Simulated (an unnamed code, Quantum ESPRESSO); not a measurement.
# Band edges of 1T-HfTe2, 1 layer under strain, part 2 of 2

Wanted: deformation of the bands of 1T-HfTe2, 1 layer, driven from Python.

Quantum ESPRESSO 7.5; plane-wave DFT, PBE, GBRV ultrasoft pseudopotentials; geometry by the unnamed code with PAW datasets.

So far: Starting point; Relaxation with the unnamed code.

### 3. Running the series

Under ESM bc1 levels count from the vacuum, or from the mean of the two vacuum levels where the sheet has a dipole, so band edges at unlike strains can be compared.

Level of this step: plane-wave DFT, PBE, GBRV ultrasoft pseudopotentials (Quantum ESPRESSO 7.5).

File run.py:

```python
import json
import numpy as np
from ase import Atoms
from ase.calculators.espresso import Espresso, EspressoProfile

profile = EspressoProfile(command='mpirun -n 4 pw.x -nk 4', pseudo_dir='../pseudo')
pseudopotentials = {'Hf': 'hf_pbe_v1.uspp.F.UPF', 'Te': 'te_pbe_v1.uspp.F.UPF'}
system = {'ecutwfc': 40, 'ecutrho': 200, 'occupations': 'smearing', 'smearing': 'fd', 'degauss': 0.002}


def calculator(name, kpts, **extra):
    data = dict(control=dict(tprnfor=True, verbosity='high', disk_io='none'),
                system=system | extra,
                electrons=dict(conv_thr=1e-09, mixing_beta=0.4, mixing_mode='plain',
                               electron_maxstep=100))
    return Espresso(profile=profile, directory=name, pseudopotentials=pseudopotentials, kpts=kpts, input_data=data)


def centre(atoms):
    z = atoms.positions[:, 2]
    atoms.positions[:, 2] -= (z.max() + z.min()) / 2  # ESM wants the slab about z = 0
    return atoms

sheet = Atoms(
    ['Te', 'Hf', 'Te'],
    scaled_positions=[
        [0.6666666667, 0.3333333333, 0.4057983481],
        [0.0000000000, 0.0000000000, 0.5000000014],
        [0.3333333333, 0.6666666667, 0.5942016505]],
    cell=[
        [3.979689657050, 0.000000000000, 0.000000000000],
        [-1.989844828525, 3.446512342183, 0.000000000000],
        [0.000000000000, 0.000000000000, 18.793147329900]],
    pbc=True)

rows = []
for strain in [-0.03, -0.015, 0.0, 0.015, 0.03]:
    atoms = sheet.copy()
    atoms.set_cell(sheet.cell.array * [[1 + strain], [1 + strain], [1]], scale_atoms=True)
    atoms = centre(atoms)
    atoms.calc = calculator(f's{strain:+.3f}', (12, 12, 1), assume_isolated='esm', esm_bc='bc1', nbnd=16)
    energy = atoms.get_potential_energy()
    levels = np.array([atoms.calc.get_eigenvalues(kpt=i) for i in range(len(atoms.calc.get_ibz_k_points()))])
    top, bottom = levels[:, 11].max(), levels[:, 12].min()
    direct = (levels[:, 12] - levels[:, 11]).min()
    rows.append([strain, energy, top, bottom, direct])
    print(f'strain {strain:+.3f}: E = {energy:.5f} eV, valence top {top:.3f}, conduction bottom {bottom:.3f}, '
          f'gap {bottom - top:.3f}, least direct gap {direct:.3f} eV')

x, energy, top, bottom, direct = np.array(rows).T
area = np.linalg.norm(np.cross(*sheet.cell[:2]))
stiffness = np.polyfit(x, energy, 2)[0] / area * 16.0218  # C11 + C12, heights clamped
print(f'valence and conduction edges move by {np.polyfit(x, top, 1)[0]:.2f} and {np.polyfit(x, bottom, 1)[0]:.2f} eV per unit biaxial strain')
print(f'C11 + C12 with clamped heights: {stiffness:.1f} N/m')
json.dump(dict(rows=rows, stiffness=stiffness), open('result.json', 'w'))
```

Run with:

```bash
$ OMP_NUM_THREADS=1 python run.py
```

The log of the run:

```text
strain -0.030: E = -2886.31359 eV, valence top -4.121, conduction bottom -4.746, gap -0.624, least direct gap 0.422 eV
strain -0.015: E = -2886.36660 eV, valence top -4.291, conduction bottom -4.737, gap -0.446, least direct gap 0.563 eV
strain +0.000: E = -2886.38469 eV, valence top -4.443, conduction bottom -4.734, gap -0.290, least direct gap 0.620 eV
strain +0.015: E = -2886.37043 eV, valence top -4.597, conduction bottom -4.736, gap -0.139, least direct gap 0.685 eV
strain +0.030: E = -2886.32321 eV, valence top -4.738, conduction bottom -4.742, gap -0.005, least direct gap 0.742 eV
valence and conduction edges move by -10.25 and 0.05 eV per unit biaxial strain
C11 + C12 with clamped heights: 86.3 N/m
```

The input that ASE wrote for the first run, and its log:

```
&CONTROL
   verbosity        = 'high'
   tprnfor          = .true.
   disk_io          = 'none'
   pseudo_dir       = '../pseudo'
/
&SYSTEM
   nbnd             = 16
   ecutwfc          = 40
   ecutrho          = 200
   occupations      = 'smearing'
   degauss          = 0.002
   smearing         = 'fd'
   assume_isolated  = 'esm'
   esm_bc           = 'bc1'
   ntyp             = 2
   nat              = 3
   ibrav            = 0
/
&ELECTRONS
   electron_maxstep = 100
   conv_thr         = 1e-09
   mixing_mode      = 'plain'
   mixing_beta      = 0.4
/
&IONS
/
&CELL
/
&FCP
/
&RISM
/
ATOMIC_SPECIES
Te 127.6 te_pbe_v1.uspp.F.UPF
Hf 178.49 hf_pbe_v1.uspp.F.UPF

K_POINTS automatic
12 12 1  0 0 0

CELL_PARAMETERS angstrom
3.86029896733850 0.00000000000000 0.00000000000000
-1.93014948366925 3.34311697191751 0.00000000000000
0.00000000000000 0.00000000000000 18.79314732990000

ATOMIC_POSITIONS angstrom
Te 1.9301494839 1.1143723239 -1.7703455097  
Hf 0.0000000000 0.0000000000 0.0000000395  
Te -0.0000000002 2.2287446481 1.7703455097
```

```text
Program PWSCF v.7.5 starts
[citation notice left out]

     Parallel version (MPI & OpenMP), running on       4 processor cores
     Number of MPI processes:                 4
     Threads/MPI process:                     1

     MPI processes distributed on     1 nodes
[... 1 line left out ...]

Warning: card &CELL ignored
Warning: card &FCP ignored
Warning: card &RISM ignored

     Current dimensions of program PWSCF are:
     Max number of different atomic species (ntypx) = 10
     Max number of k-points (npk) =  40000
     Max angular momentum in pseudopotentials (lmaxx) =  4
     Message from routine setup:
     using ibrav=0 with symmetry is DISCOURAGED, use correct ibrav instead

     K-points division:     npool     =       4
     Subspace diagonalization in iterative solution of the eigenvalue problem:
     a serial algorithm will be used

     G-vector sticks info
     --------------------
     sticks:   dense  smooth     PW     G-vecs:    dense   smooth      PW
     Sum         745     583    169                78315    56009    8969

     Using Slab Decomposition

     bravais-lattice index     =            0
     lattice parameter (alat)  =       7.2949  a.u.
     unit-cell volume          =    1636.6983 (a.u.)^3
     number of atoms/cell      =            3
     number of atomic types    =            2
     number of electrons       =        24.00
     number of Kohn-Sham states=           16
     kinetic-energy cutoff     =      40.0000  Ry
     charge density cutoff     =     200.0000  Ry
     scf convergence threshold =      1.0E-09
     mixing beta               =       0.4000
     number of iterations used =            8  plain     mixing
     Exchange-correlation= SLA  PW   PBE  PBE
                           (   1   4   3   4   0   0   0)

     Effective Screening Medium Method
     =================================
     Boundary Conditions: Vacuum-Slab-Vacuum
     total charge in unit cell        =   0.0000
     grid points for fit at edges     =        4

[... 10 lines left out ...]
     PseudoPot. # 1 for Te read from file:
     ../pseudo/te_pbe_v1.uspp.F.UPF
     Pseudo is Ultrasoft + core correction, Zval =  6.0
     Generated by new atomic code, or converted to UPF format
     Using radial grid of  891 points,  5 beta functions with:
                l(1) =   0
                l(2) =   0
                l(3) =   1
                l(4) =   1
                l(5) =   2
     Q(r) pseudized with  6 coefficients,  rinner =    1.800   1.800   1.800
                                                       1.800   1.800

     PseudoPot. # 2 for Hf read from file:
     ../pseudo/hf_pbe_v1.uspp.F.UPF
     Pseudo is Ultrasoft + core correction, Zval = 12.0
     Generated by new atomic code, or converted to UPF format
     Using radial grid of  921 points,  8 beta functions with:
                l(1) =   0
                l(2) =   0
                l(3) =   0
[... 689 lines left out ...]

     End of self-consistent calculation

          k = 0.0000 0.0000 0.0000 (  7037 PWs)   bands (ev):

   -67.3764 -36.0049 -35.9971 -35.9971 -16.8905 -15.8313  -9.3929  -6.6597
    -6.6597  -6.2713  -4.1214  -4.1214  -3.6994  -3.6313  -3.6313  -1.2138

     occupation numbers
     1.0000   1.0000   1.0000   1.0000   1.0000   1.0000   1.0000   1.0000
     1.0000   1.0000   0.0000   0.0000   0.0000   0.0000   0.0000   0.0000

[... 108 lines left out ...]

     the Fermi energy is    -4.6652 ev

!    total energy              =    -212.14015429 Ry
     estimated scf accuracy    <          5.5E-10 Ry
     smearing contrib. (-TS)   =      -0.00013609 Ry
     internal energy E=F+TS    =    -212.14001819 Ry

     The total energy is F=E-TS. E is the sum of the following terms:
     one-electron contribution =     443.82273189 Ry
     hartree contribution      =    -225.52335013 Ry
     xc contribution           =    -104.69814104 Ry
     ewald contribution        =    -325.74125892 Ry

     convergence has been achieved in  34 iterations

     negative rho (up, down):  1.129E-01 0.000E+00

     Forces acting on atoms (cartesian axes, Ry/au):

     atom    1 type  1   force =     0.00000000   -0.00000000   -0.02169848
     atom    2 type  2   force =     0.00000000    0.00000000    0.00000000
     atom    3 type  1   force =     0.00000000    0.00000000    0.02169848
     The non-local contrib.  to forces
     atom    1 type  1   force =     0.00000000    0.00000000    0.02413991
     atom    2 type  2   force =     0.00000000   -0.00000000    0.00000000
     atom    3 type  1   force =     0.00000000    0.00000000   -0.02413991
     The ionic contribution  to forces
     atom    1 type  1   force =    -0.00000000    0.00000000  -27.57949668
     atom    2 type  2   force =     0.00000000    0.00000000    0.00000025
     atom    3 type  1   force =     0.00000000   -0.00000000   27.57949644
     The local contribution  to forces
     atom    1 type  1   force =    -0.00000000    0.00000000   27.54745317
     atom    2 type  2   force =    -0.00000000   -0.00000000   -0.00000376
     atom    3 type  1   force =     0.00000000   -0.00000000  -27.54745320
     The core correction contribution to forces
     atom    1 type  1   force =     0.00000000   -0.00000000   -0.01375467
     atom    2 type  2   force =    -0.00000000   -0.00000000    0.00000028
     atom    3 type  1   force =    -0.00000000    0.00000000    0.01375467
     The Hubbard contrib.    to forces
     atom    1 type  1   force =     0.00000000    0.00000000    0.00000000
     atom    2 type  2   force =     0.00000000    0.00000000    0.00000000
     atom    3 type  1   force =     0.00000000    0.00000000    0.00000000
     The SCF correction term to forces
     atom    1 type  1   force =    -0.00000000   -0.00000000   -0.00004035
     atom    2 type  2   force =     0.00000000    0.00000000   -0.00000000
     atom    3 type  1   force =     0.00000000    0.00000000    0.00004035

     Total force =     0.030686     Total SCF correction =     0.000057
     Message from routine punch:
     Nothing written, as per user request (disk_io='none')

[... 1 line left out ...]

[... 1 line left out ...]

[... 1 line left out ...]

[... 3 lines left out ...]

[... 1 line left out ...]

[... 2 lines left out ...]

[... 1 line left out ...]

[... 1 line left out ...]

=------------------------------------------------------------------------------=
   JOB DONE.
=------------------------------------------------------------------------------=
```

Numbers from this step:

- biaxial stiffness: 86.34 N/m

Band edge from the vacuum level against biaxial strain:

```
biaxial strain (%)  valence top (eV)  conduction bottom (eV)
             -3.00             -4.12                   -4.75
             -1.50             -4.29                   -4.74
              0.00             -4.44                   -4.73
              1.50             -4.60                   -4.74
              3.00             -4.74                   -4.74
```

Table of gap by biaxial strain:

```csv
biaxial strain (%),on the mesh (eV),least direct (eV)
-3.00,-0.625,0.422
-1.50,-0.446,0.563
0.00,-0.290,0.620
1.50,-0.139,0.685
3.00,-0.0046,0.742
```

The energy over the lowest by biaxial strain:

```
biaxial strain (%)  energy over the lowest (meV)
             -3.00                          71.1
             -1.50                          18.1
              0.00                             0
              1.50                          14.3
              3.00                          61.5
```

### 4. Running the series: PBE, PseudoDojo norm-conserving

Level of this step: plane-wave DFT, PBE, PseudoDojo norm-conserving pseudopotentials (Quantum ESPRESSO 7.5).

run.py, as its differences from the input of step 3:

```diff
@@ -6,4 +6,4 @@
 profile = EspressoProfile(command='mpirun -n 4 pw.x -nk 4', pseudo_dir='../pseudo')
-pseudopotentials = {'Hf': 'hf_pbe_v1.uspp.F.UPF', 'Te': 'te_pbe_v1.uspp.F.UPF'}
-system = {'ecutwfc': 40, 'ecutrho': 200, 'occupations': 'smearing', 'smearing': 'fd', 'degauss': 0.002}
+pseudopotentials = {'Hf': 'Hf.dojo-sr-pbe-0.4.1-standard.upf', 'Te': 'Te.dojo-sr-pbe-0.4.1-standard.upf'}
+system = {'ecutwfc': 68, 'ecutrho': 272, 'occupations': 'smearing', 'smearing': 'fd', 'degauss': 0.002}
 
@@ -40,7 +40,7 @@
     atoms = centre(atoms)
-    atoms.calc = calculator(f's{strain:+.3f}', (12, 12, 1), assume_isolated='esm', esm_bc='bc1', nbnd=16)
+    atoms.calc = calculator(f's{strain:+.3f}', (12, 12, 1), assume_isolated='esm', esm_bc='bc1', nbnd=26)
     energy = atoms.get_potential_energy()
     levels = np.array([atoms.calc.get_eigenvalues(kpt=i) for i in range(len(atoms.calc.get_ibz_k_points()))])
-    top, bottom = levels[:, 11].max(), levels[:, 12].min()
-    direct = (levels[:, 12] - levels[:, 11]).min()
+    top, bottom = levels[:, 21].max(), levels[:, 22].min()
+    direct = (levels[:, 22] - levels[:, 21]).min()
     rows.append([strain, energy, top, bottom, direct])
```

Run with:

```bash
$ OMP_NUM_THREADS=1 python run.py
```

The log of the run:

```text
strain -0.030: E = -7244.17006 eV, valence top -4.137, conduction bottom -4.761, gap -0.624, least direct gap 0.421 eV
strain -0.015: E = -7244.22336 eV, valence top -4.306, conduction bottom -4.750, gap -0.444, least direct gap 0.546 eV
strain +0.000: E = -7244.24281 eV, valence top -4.459, conduction bottom -4.746, gap -0.287, least direct gap 0.607 eV
strain +0.015: E = -7244.22878 eV, valence top -4.610, conduction bottom -4.746, gap -0.136, least direct gap 0.674 eV
strain +0.030: E = -7244.18232 eV, valence top -4.750, conduction bottom -4.750, gap -0.001, least direct gap 0.732 eV
valence and conduction edges move by -10.19 and 0.17 eV per unit biaxial strain
C11 + C12 with clamped heights: 86.4 N/m
```

Numbers from this step:

```
biaxial stiffness : 86.41 N/m
```

Band edge from the vacuum level against biaxial strain:

```csv
biaxial strain (%),valence top (eV),conduction bottom (eV)
-3.00,-4.14,-4.76
-1.50,-4.31,-4.75
0.00,-4.46,-4.75
1.50,-4.61,-4.75
3.00,-4.75,-4.75
```

Table of gap by biaxial strain:

| biaxial strain (%) | on the mesh (eV) | least direct (eV) |
| --- | --- | --- |
| -3.00 | -0.624 | 0.421 |
| -1.50 | -0.444 | 0.546 |
| 0.00 | -0.287 | 0.607 |
| 1.50 | -0.136 | 0.674 |
| 3.00 | -7.0e-4 | 0.732 |

Table of energy over the lowest by biaxial strain:

```
biaxial strain (%)  energy over the lowest (meV)
             -3.00                          72.8
             -1.50                          19.5
              0.00                             0
              1.50                          14.0
              3.00                          60.5
```

### 5. The arithmetic

Under equal strain ε in the plane, E = A (C11 + C12) ε². From the points at ±1.5 %: d²E/dε² = (18.08 + 14.26 − 2 × 0.00) meV / 0.015² = 144 eV, and 144/(2 × 13.716 Å²) × 16.02 = 84 N/m.

### 6. What came out

```json
{"C11 + C12, heights clamped, PBE, GBRV ultrasoft": "86 N/m", "C11 + C12, heights clamped, PBE, PseudoDojo norm-conserving": "86 N/m"}
```

The sheet's biaxial stiffness comes to 86 N/m (PBE, GBRV ultrasoft). The bands overlap at every strain: the sheet is a metal, and edges by band count are no gaps. Heights are clamped under strain, which makes a sheet with several atomic planes too stiff. Semilocal gaps are too small. Spin-orbit coupling is left out; depending on the atoms that carry the levels of interest, it can split and shift them by tenths of an eV to an eV or more.

[Logs are printed without paths, hosts, clocks, repeated set-up lines and the standing remarks that a program may print on its own settings, such as how far it seeks lower states.]

[Hosts, paths, dates, database ids (printed as entryN), source tags and the programs' standing remarks are cut or masked in the printed files.]

[Maps of the electrostatic potential energy from the unnamed code leave out the sawtooth potential of an applied field or a dipole correction, so their vacuum need not be flat; planar profiles and work functions include it.]
